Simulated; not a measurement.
# K on Au(111): change of the work function, part 4 of 5

How does K on the fcc site change the work function of Au(111) as the layer fills?

Plane-wave DFT, PBE, built-in PAW.

So far, work function, upper face (eV): step 2 (the clean slab) 5.16; step 3 (the covered slab, k-mesh 4×4×1, coverage 0.111 ML) 2.19; step 4 (the covered slab, k-mesh 6×6×1, coverage 0.25 ML) 1.72; step 6 (the slab at 0.25 ML, atoms frozen) 1.72.

### Step 7. The substrate of the 0.25 ML cell alone

System of this step: K/Au(111), substrate alone, atoms held. The cell holds 16 atoms: 16 Au. Cell: a = 5.770 Å, b = 5.770 Å, c = 28.438 Å, α = 90.0°, β = 90.0°, γ = 60.0°. Vacuum lies along c.

The second part, atoms unmoved.

input.yaml

```yaml
crystal:
  lattice:
    - [5.7699913344, 0.0, 0.0]
    - [2.8849956672, 4.9969590752, 0.0]
    - [0.0, 0.0, 28.4378230675]
  atoms:
    - { symbol: Au, position: [0.0, 0.0, 0.3164799211] }
    - { symbol: Au, position: [0.1666666667, 0.1666666667, 0.3993128824] }
    - { symbol: Au, position: [0.3338485971, 0.3338485971, 0.4858332481] }
    - { symbol: Au, position: [-0.0012609605, -0.0012609605, 0.5740455158] }
    - { symbol: Au, position: [0.0, 0.5, 0.3164799211] }
    - { symbol: Au, position: [0.1666666667, 0.6666666667, 0.3993128824] }
    - { symbol: Au, position: [0.3338485971, 0.8323028058, 0.4858332481] }
    - { symbol: Au, position: [-0.0012609605, 0.502521921, 0.5740455158] }
    - { symbol: Au, position: [0.5, 0.0, 0.3164799211] }
    - { symbol: Au, position: [0.6666666667, 0.1666666667, 0.3993128824] }
    - { symbol: Au, position: [0.8323028058, 0.3338485971, 0.4858332481] }
    - { symbol: Au, position: [0.502521921, -0.0012609605, 0.5740455158] }
    - { symbol: Au, position: [0.5, 0.5, 0.3164799211] }
    - { symbol: Au, position: [0.6666666667, 0.6666666667, 0.3993128824] }
    - { symbol: Au, position: [0.8333333333, 0.8333333333, 0.484594614] }
    - { symbol: Au, position: [0.5, 0.5, 0.5803355835] }
kpoints:
  mp_grid: { grid: [6, 6, 1] }
hamiltonian:
  xc: pbe
scf:
  occupations: { method: fermi_dirac, width: 0.1 }
  convergence: { dr2_threshold: 1.0e-08 }
efield:
  axis: 3
  dipole_correction: true
  ramp_position: 0.97
  ramp_width: 0.06
output:
  write_potential: true
  write_density: true
  volumetric_format: npy
```

The run is started by

```
$ dft run input.yaml --threads 4 --pin off --max-ram 12288MiB --backend cpu --events-out ev --progress --plain --runs-dir out
```

Numbers of over 12 decimals in the logs are rounded to 6 here.

Log:

```text
[...]
Crystal: 16 atoms, lattice volume = 819.931 Å³
Basis set: ecut = 420 eV, 16079 PW (Γ)
Bands: 183, of which v1, the nominal top of the filled ones, is band 152 counted from 1 (151 counted from 0)
Symmetry: 6 space group operations
[...]
k-points: 7 of 36 (time reversal used)
[...]
SCF iter   1: F=—  HF=-210386.721088 eV  |F-HF|=—  |Δ(HF+E_count)|=         —  Δρ=2.81e-3  dr2=1.25e0  ethr=1.77e-3  p=-0.000 e·Å  D=-9.23e-5 V/Å  ΔV_dip=0.00 eV  dr2_dipole=6.14e-2  V_vac-E_F(+/−)=4.67/4.66 eV  ⟨swp⟩=6.9  Hψ=5057  notcnv=0  defer=85
[...]
SCF iter  10: F=-210386.676146 eV  HF=-210386.676146 eV  |F-HF|=8.73e-10  |Δ(HF+E_count)|=   4.67e-8  Δρ=3.00e-7  dr2=5.83e-10  ethr=3.29e-12  p=-0.017 e·Å  D=-3.78e-3 V/Å  ΔV_dip=0.11 eV  dr2_dipole=6.71e-11  V_vac-E_F(+/−)=5.20/5.09 eV  ⟨swp⟩=16.7  Hψ=5283  notcnv=0
SCF 1 converged in 10 iterations: F = -210386.676146 eV  dr2 = 5.83e-10
[...]
SCF converged after 10 iterations
Free energy (F): -210386.676146 eV
[...]
Internal energy: -210386.417721 eV  (E = F + TS)
E sigma→0 (E₀):  -210386.546934 eV
Entropy (-TS):   -0.258425 eV (-16.152 meV/atom)
Fermi energy:    3.401754 eV
Dipole field:    D = -0.003777 V/Å  (p = -0.017116 e·Å, saw-weighted, corrected)
Work function:   Φ+ = 5.1993 eV   Φ− = 5.0919 eV
[...]
--- Band table (eV; the first three rows and the last of 7) ---
  k-point 0: bands = [... 148 lower, 3.3676, 3.4188, 3.4188, 3.4406, 4.3730, 4.3730, 4.3739, 4.7403, ... 27 higher]
  k-point 1: bands = [... 148 lower, 2.4569, 2.5417, 3.4014, 3.4063, 3.8400, 3.9427, 4.0012, 4.0342, ... 27 higher]
  k-point 2: bands = [... 148 lower, 1.6230, 2.5765, 3.1170, 3.3938, 3.3967, 3.9739, 3.9940, 4.6626, ... 27 higher]
  k-point 6: bands = [... 148 lower, 1.3376, 1.3789, 2.3272, 2.3524, 2.3909, 4.2564, 4.2625, 4.2683, ... 27 higher]
```

Elapsed: 39 s, on 4 threads of Arm Neoverse V2, shared host; peak memory 3.2 GiB; 2.6 min of CPU time.

This step gave:

```yaml
energy_at_zero_smearing: -210386.5469 eV
work_function_upper_face: 5.199 eV
work_function_lower_face: 5.092 eV
dipole_along_the_normal: -0.01712 e·Å
step_between_the_vacuum_levels: 0.1074 eV
```

The work function of the upper face is 5.20 eV.

### Step 8. The adsorbate layer of the 0.25 ML cell alone

System of this step: K/Au(111), adsorbate layer alone, atoms held. The cell holds 1 atom: 1 K. Its edges and angles: a = 5.770 Å, b = 5.770 Å, c = 28.438 Å, α = 90.0°, β = 90.0°, γ = 60.0°. Vacuum lies along c.

The third part; a free layer of atoms may carry a moment, so spin is on.

input.yaml, the sections that differ from step 7:

```yaml
crystal:
  lattice:
    - [5.7699913344, 0.0, 0.0]
    - [2.8849956672, 4.9969590752, 0.0]
    - [0.0, 0.0, 28.4378230675]
  atoms:
    - { symbol: K, position: [0.1666666667, 0.1666666667, 0.670894183], spin: 1.0 }
magnetization:
  spin_polarized: true
# kpoints, hamiltonian, scf, efield, output: as in step 7
```

Log:

```text
[...]
Crystal: 1 atoms, lattice volume = 819.931 Å³
Basis set: ecut = 420 eV, 16079 PW (Γ)
Bands: 9, of which v1, the nominal top of the filled ones, is band 5 counted from 1 (4 counted from 0)
Symmetry: 12 space group operations
k-points: 7 of 36
[...]
Starting moments: Σ|m| = 1 μB on 1 of 1 site
[...]
SCF iter   1: F=—  HF=-1537.160986 eV  |F-HF|=—  |Δ(HF+E_count)|=         —  Δρ=7.77e-3 (↑7.77e-3 ↓7.07e-3)  dr2=3.24e-2  dr2_m=4.13e-1  M=0.053 μB ∫|m|=0.075 μB  β_m=0.30  ethr=3.53e-4  p=-0.000 e·Å  D=-1.80e-9 V/Å  ΔV_dip=0.00 eV  dr2_dipole=1.38e-10  V_vac-E_F(+/−)=2.53/2.53 eV  ⟨swp⟩=1.2  Hψ=1447  notcnv=0
[...]
spin=Collinear: Resta preconditioning applied to the charge; magnetization (m = ρ↑ − ρ↓) channel mixes plain (no charge-response kernel on spin).
SCF iter   2: F=—  HF=-1537.268771 eV  |F-HF|=—  |Δ(HF+E_count)|=   1.08e-1  Δρ=5.43e-3 (↑5.43e-3 ↓5.12e-3)  dr2=1.63e-2  dr2_m=2.09e-1  M=0.039 μB ∫|m|=0.056 μB  β_m=0.30  ethr=3.53e-4  p=-0.000 e·Å  D=-1.73e-6 V/Å  ΔV_dip=0.00 eV  dr2_dipole=1.31e-10  V_vac-E_F(+/−)=2.53/2.53 eV  ⟨swp⟩=2.2  Hψ=171  notcnv=0  κ⁻¹=1.0e0(r=1)
[...]
SCF iter   7: F=—  HF=-1537.376302 eV  |F-HF|=—  |Δ(HF+E_count)|=   3.36e-3  Δρ=9.65e-4 (↑9.65e-4 ↓9.62e-4)  dr2=1.08e-7  dr2_m=6.98e-3  M=0.009 μB ∫|m|=0.013 μB  β_m=0.32  ethr=1.96e-9  p=0.000 e·Å  D=1.85e-6 V/Å  ΔV_dip=-0.00 eV  dr2_dipole=8.20e-12  V_vac-E_F(+/−)=2.46/2.46 eV  ⟨swp⟩=3.0  Hψ=267  notcnv=0
[...]
spin-set hold released at iteration 7 (site moments contracting): the magnetisation degrees of freedom join the quasi-Newton model from the next iteration; the mixer history was flushed
SCF iter   8: F=—  HF=-1537.378099 eV  |F-HF|=—  |Δ(HF+E_count)|=   1.80e-3  Δρ=6.67e-4 (↑6.67e-4 ↓6.66e-4)  dr2=3.20e-8  dr2_m=3.34e-3  M=0.007 μB ∫|m|=0.010 μB  β_m=0.60  ethr=1.20e-9  p=0.000 e·Å  D=2.29e-6 V/Å  ΔV_dip=-0.00 eV  dr2_dipole=1.29e-13  V_vac-E_F(+/−)=2.46/2.46 eV  ⟨swp⟩=3.0  Hψ=266  notcnv=0  κ⁻¹=1.0e0(r=1)
density mixer auto → broyden: gapped, with many states about μ (density of states about μ 0.82 of a free-electron gas's, 28 screened modes)
SCF iter   9: F=—  HF=-1537.379733 eV  |F-HF|=—  |Δ(HF+E_count)|=   1.63e-3  Δρ=1.14e-5 (↑1.07e-5 ↓1.14e-5)  dr2=8.28e-9  dr2_m=9.19e-7  M=0.001 μB ∫|m|=0.001 μB  β_m=0.50  ethr=1.11e-10  p=0.000 e·Å  D=2.47e-6 V/Å  ΔV_dip=-0.00 eV  dr2_dipole=6.46e-13  V_vac-E_F(+/−)=2.46/2.46 eV  ⟨swp⟩=9.7  Hψ=876  notcnv=0  κ⁻¹=4.7e-5(r=2)
[...]
SCF iter  13: F=-1537.379739 eV  HF=-1537.379739 eV  |F-HF|=4.09e-10  |Δ(HF+E_count)|=   2.41e-9  Δρ=1.78e-8 (↑1.78e-8 ↓1.59e-8)  dr2=5.84e-12  dr2_m=1.76e-12  M=-0.000 μB ∫|m|=0.000 μB  ethr=1.00e-12  p=0.000 e·Å  D=2.31e-6 V/Å  ΔV_dip=-0.00 eV  dr2_dipole=4.62e-16  V_vac-E_F(+/−)=2.46/2.46 eV  ⟨swp⟩=2.6  Hψ=254  notcnv=0
SCF 1 converged in 13 iterations: F = -1537.379739 eV  dr2 = 5.84e-12
[...]
WARN: the starting moments were not kept: the SCF closed with an absolute magnetisation of 5.0e-6 μB, where they sum to 1 μB in size (1 site). That is at most 0.1 of that sum. Measured as dr2_m measures the in/out step, that magnetisation stands 1.2e-12 eV from none, at or under the dr2_threshold of 1.0e-8 eV: it is no larger than a step whose dr2_m would equal this threshold. The system may hold no moment; this SCF  [...]
[...]
this state was not tested for a lower state beside it, because the mixer in use, unlike msr1, does not test its closes by its own steps (another_mixer; see scf.mixing.algorithm and scf.lower_state_search)
SCF converged after 13 iterations
Magnetization: -0.0000 μB (4.5000 up, 4.5000 down)
Absolute magnetization: 0.0000 μB (∫|ρ↑−ρ↓|, with the PAW one-centre terms)
[...]
Per-site moments (μB) at R_I (Å): [(-7.401122467907565e-7, 2.380121)]
Free energy (F): -1537.379739 eV
[...]
Internal energy: -1537.350539 eV  (E = F + TS)
E sigma→0 (E₀):  -1537.365139 eV
Entropy (-TS):   -0.029200 eV (-29.200 meV/atom)
Fermi energy:    -2.029034 eV
Dipole field:    D = 0.000002 V/Å  (p = 0.000011 e·Å, saw-weighted, corrected)
Work function:   Φ+ = 2.4617 eV   Φ− = 2.4617 eV
[...]
--- Band table (eV; the first three rows and the last of 14) ---
[...]
```

Elapsed: 5.2 s, on 4 threads; peak memory 0.85 GiB; 20 s of CPU time.

Numbers from this step:

* energy at zero smearing: -1537.3651 eV
* work function, upper face: 2.462 eV
* dipole along the normal: 1.05e-5 e·Å

At this spacing and smearing the free layer keeps no moment.

### Step 9. Density difference at 0.25 ML

This step: plane-wave DFT, PBE, built-in PAW; density difference on adsorption.

The densities of the parts are taken from that of the whole and averaged over planes; the first moment of what is left gives the step in the potential.

Numbers from this step:

* largest charge moved: 0.009652 e/Å²
* potential step from the moved charge: -3.546 eV

Planar mean, whole system less its parts. Electron density difference against z:

z (Å), electron density difference (e/Å³) and a bar from the least value:
```
        5     0.0000 ############
        6     0.0000 ############
        7     0.0000 ############
        8     0.0001 #############
        9     0.0000 ############
       10     0.0001 #############
       11     0.0001 #############
       12     0.0001 #############
       13     0.0002 #############
       14    -0.0001 ############
       15     0.0000 ############
       16    -0.0008 ##########
       17     0.0041 #########################
       18     0.0059 ##############################
       19    -0.0042 
       20    -0.0031 ###
       21    -0.0021 ######
       22    -0.0003 ############
       23     0.0001 #############
       24     0.0001 #############
       25     0.0000 #############
       26     0.0000 ############
       27     0.0000 ############
       28     0.0000 ############
```

Planar mean, whole system less its parts. Table of electrons moved below z by z:

z (Å), electrons moved below z (e/Å²) and a bar from the least value:
```
        5    0.00000 ###
        6    0.00000 ###
        7   -0.00001 ###
        8    0.00003 ###
        9    0.00002 ###
       10    0.00015 ####
       11    0.00012 ###
       12   -0.00014 ###
       13    0.00013 ####
       14   -0.00007 ###
       15    0.00098 ######
       16   -0.00107 
       17   -0.00080 #
       18    0.00912 ##############################
       19    0.00702 ########################
       20    0.00368 ##############
       21    0.00079 #####
       22   -0.00014 ###
       23   -0.00015 ###
       24   -0.00007 ###
       25   -0.00002 ###
       26   -0.00001 ###
       27    0.00000 ###
       28    0.00000 ###
```

### Step 10. The same run with other settings

This step: plane-wave DFT, PBE, built-in PAW.

System of this step: KAu16 (K/Au(111)). The cell holds 17 atoms: 16 Au and 1 K. Cell: a = 5.770 Å, b = 5.770 Å, c = 28.438 Å, α = 90.0°, β = 90.0°, γ = 60.0°. Vacuum lies along c.

An input spoilt on purpose, to show how the run answers: it repeats the earlier run at 0.25 ML with efield.amplitude to 5.0, and scf.max_iter set to 75; its output block differs too.

input.yaml

```yaml
crystal:
  lattice:
    - [5.7699913344, 0.0, 0.0]
    - [2.8849956672, 4.9969590752, 0.0]
    - [0.0, 0.0, 28.4378230675]
  atoms:
    - { symbol: Au, position: [0.0, 0.0, 0.3164799211] }
    - { symbol: Au, position: [0.1666666667, 0.1666666667, 0.3993128824] }
    - { symbol: Au, position: [0.3333333333, 0.3333333333, 0.4850088081] }
    - { symbol: Au, position: [0.0, 0.0, 0.57290213] }
    - { symbol: Au, position: [0.0, 0.5, 0.3164799211] }
    - { symbol: Au, position: [0.1666666667, 0.6666666667, 0.3993128824] }
    - { symbol: Au, position: [0.3333333333, 0.8333333333, 0.4850088081] }
    - { symbol: Au, position: [0.0, 0.5, 0.57290213] }
    - { symbol: Au, position: [0.5, 0.0, 0.3164799211] }
    - { symbol: Au, position: [0.6666666667, 0.1666666667, 0.3993128824] }
    - { symbol: Au, position: [0.8333333333, 0.3333333333, 0.4850088081] }
    - { symbol: Au, position: [0.5, 0.0, 0.57290213] }
    - { symbol: Au, position: [0.5, 0.5, 0.3164799211] }
    - { symbol: Au, position: [0.6666666667, 0.6666666667, 0.3993128824] }
    - { symbol: Au, position: [0.8333333333, 0.8333333333, 0.4850088081] }
    - { symbol: Au, position: [0.5, 0.5, 0.57290213] }
    - { symbol: K, position: [0.1666666667, 0.1666666667, 0.6835200789] }
kpoints:
  mp_grid: { grid: [6, 6, 1] }
hamiltonian:
  xc: pbe
scf:
  occupations: { method: fermi_dirac, width: 0.1 }
  convergence: { dr2_threshold: 1.0e-08 }
  max_iter: 75
efield:
  axis: 3
  dipole_correction: true
  ramp_position: 0.97
  ramp_width: 0.06
  amplitude: 5.0
relax:
  f_tol: 0.02
  max_steps: 60
  constraints: [{ sites: [0, 1, 4, 5, 8, 9, 12, 13] }]
output:
  bader: true
  dos: { projected: true, e_range: [-8, 4] }
  write_potential: true
  write_density: true
  volumetric_format: npy
```

Log:

```text
The last accepted step is kept in <dir> (removed where the run ends without a failure and the disk answers)
Engine: dft, aarch64-unknown-linux-gnu
Pseudopotentials: kind: paw
Pseudopotential: Au, paw, valence charge 19, recommended cutoff 420 eV (normal), Au.paw
Pseudopotential: K, paw, valence charge 9, recommended cutoff 420 eV (normal), K.paw
Functional definition: PBE
  parameter kappa = 0.804
  parameter beta = 0.066725
  exchange = pbe_x(kappa = kappa, mu = beta*pi^2/3)
  correlation = pbe_c(beta = beta)
Crystal: 17 atoms, lattice volume = 819.931 Å³
Basis set: ecut = 420 eV, 16079 PW (Γ), exchange–correlation on 80×80×384 points (8 copies of the dense FFT grid, shifted against one another)
Bands: 188, of which v1, the nominal top of the filled ones, is band 157 counted from 1 (156 counted from 0)
Symmetry: 6 space group operations
Space group: P3m1 (ITA 156), of the structure as read, at distance tolerance 9.4e-5 Å
k-points: 7 of 36 (time reversal used)
Non-local potential: Au, projectors of the file, l = 0: 3, l = 1: 2, l = 2: 2, l = 3: 1
Non-local potential: K, projectors of the file, l = 0: 3, l = 1: 2, l = 2: 2
PAW form: soft (Blöchl's): semilocal exchange-correlation on the pseudo side does not see the compensation charge
PAW one-centre angular grid: Au, 590 points (default); XC on 64 Gauss nodes
PAW one-centre angular grid: K, 110 points (default); XC on 64 Gauss nodes
Initial density: superposition of atomic densities (neutral atoms: chi_scale 0, normalization atom, screened)
Initial wavefunctions: pseudopotential atomic-orbital guess
Functional: x = pbe(κ = 0.804, μ = 0.219515), c = pbe(β = 0.066725)
SCF iter   1: F=—  HF=-211958.402688 eV  |F-HF|=—  |Δ(HF+E_count)|=         —  Δρ=3.65e-2  dr2=4.30e1  ethr=3.10e-3  p=10.051 e·Å  D=2.22e0 V/Å  ΔV_dip=-63.08 eV  dr2_dipole=7.16e0  V_vac-E_F(+/−)=42.94/-0.52 eV  ⟨swp⟩=15.4  Hψ=10219  notcnv=0  defer=88
efield: sawtooth ramp at fractional position 0.9700 (set: `efield.ramp_position`, or a place that a band, a saddle search or an elastic batch's reference lends), width 0.0600; the density the first Hamiltonian is built on has a dipole p = 10.051 e·Å; the dipole correction subtracts the counter field D = 2.22e0 V/Å, which shifts the + side's vacuum level by -63.08 eV against the − side's; the planar-averaged density in the ramp window peaks in size at 2.3e-2 e/Å³
preconditioner: auto → LDOS  [metal: Δε(μ)=0.150 eV  Ē_g=9.289 eV  σ=0.100 eV  W_gap=0.34  n_scr=164 (ndim 8)  ℏωp=17.6 eV  f_vac=0.580  D(μ)=5.15/eV (n_scr^D=8)  β→1.0]
[...]
Step cancelled. What follows is not a result of the run: it is the report of the last solve that finished, which converged after 9 SCF iterations.
Free energy (F): -211959.474113 eV
Harris-Foulkes:  -211959.474113 eV  (|F-HF|=3.52e-9)
Internal energy: -211959.168234 eV  (E = F + TS)
E sigma→0 (E₀):  -211959.321173 eV
Entropy (-TS):   -0.305880 eV (-17.993 meV/atom)
Fermi energy:    6.658183 eV
Dipole field:    D = 2.931407 V/Å  (p = 13.282866 e·Å, saw-weighted, corrected)
Work function:   not extracted (applied field tilts the vacuum); planar V_es + V_field profile in the machine report
Levels:          The Fermi level and band energies are counted from a zero that moves with the ramp; work functions are not
Vacuum region:   at the solve's end the planar-averaged density reaches 5.86e-3 e/Å³ inside the ramp window [0.9348, 0.2090] (bound 1e-5 e/Å³), and -1.80e-5 e/Å³ on another of its planes
--- Per-component energies (eV) ---
  E_band       = -7565.568517
  E_kinetic    = 9917.999229
  E_local      = -610907.264876  (includes V_loc(G=0)·N_el)
  E_nonlocal   = 1200.490392
  E_hartree    = 301732.118780
  E_xc         = -3774.256979
  E_vxc        = -4555.846364  (∫ρ·V_xc dr)
  E_paw        = -156089.900427  (= ΣΔE_a)
  E_vpaw       = -5816.004389  (= ΣTr[D̂ρ^β])
  E_aug_tail   = 0.023141  (compensation charges beyond the density's cutoff)
  E_efield     = -46.945586  (sawtooth field / dipole correction)
  E_vefield    = -869.212274  (∫n·V_field dr)
  E_ewald      = 246008.568093
  E_smearing   = -0.305880  (= −TS)
  E_closure    = 0.000000  (closes the sum)
  Σ components = -211959.474113   (vs F -211959.474113, Δ=0.00e0)
--- Forces (eV/Å), atoms counted from 1 ---
  atom   1  Au     0.00014147     0.00008167    -0.83032819
  atom   2  Au     0.00000000     0.00000000     0.56356389
  atom   3  Au     0.00009312     0.00005376     0.00798749
  atom   4  Au    -0.00161254    -0.00093100     0.00020743
  atom   5  Au    -0.00000000    -0.00016335    -0.83032819
  atom   6  Au    -0.00146385     0.00084515     0.56388382
  atom   7  Au    -0.00000000    -0.00010752     0.00798749
  atom   8  Au     0.00000000     0.00186200     0.00020743
[...]
atom  14  Au     0.00146385     0.00084515     0.56388382
  atom  15  Au     0.00000000    -0.00000000     0.00511070
  atom  16  Au    -0.00000000    -0.00000000     0.00311050
  atom  17  K      0.00000000    -0.00000000     1.89889980
  max |Σ_I F_I| component: 8.65e-1 eV/Å
--- Band table (eV; the first three rows and the last of 7) ---
  k-point 0: bands = [... 153 lower, 6.6473, 6.6473, 6.6474, 7.6069, 7.6069, 7.6069, 7.9525, 7.9525, ... 27 higher]
  k-point 1: bands = [... 153 lower, 5.7782, 6.6614, 6.6617, 6.6633, 6.9886, 7.2244, 7.2245, 8.1530, ... 27 higher]
  k-point 2: bands = [... 153 lower, 5.7199, 6.0417, 6.6643, 6.6644, 7.2067, 7.2069, 7.6670, 7.6896, ... 27 higher]
  k-point 6: bands = [... 153 lower, 4.5757, 5.5102, 5.5121, 5.5126, 7.2588, 7.2616, 7.2621, 9.2522, ... 27 higher]
End of that report.
this run last wrote the structure of step 17 to <dir>
Error: SIGTERM received: cancelled by the caller after 6 completed SCF iterations
```

Run time: 10 min. Hardware: 4 threads; peak memory 2.9 GiB.

The run was cut off at its time limit.

The program's message: “Error: SIGTERM received: cancelled by the caller after 6 completed SCF iterations”

The fault put into the input: a field far too strong.

(Continued in part 5 of 5.)

[Logs are printed without paths, hosts, clocks, repeated set-up lines and the standing remarks that a program may print on its own settings, such as how far it seeks lower states.]

[Hosts, paths, dates, database ids (printed as entryN), source tags and the programs' standing remarks are cut or masked in the printed files.]

[Maps of the electrostatic potential energy from the program leave out the sawtooth potential of an applied field or a dipole correction, so their vacuum need not be flat; planar profiles and work functions include it.]
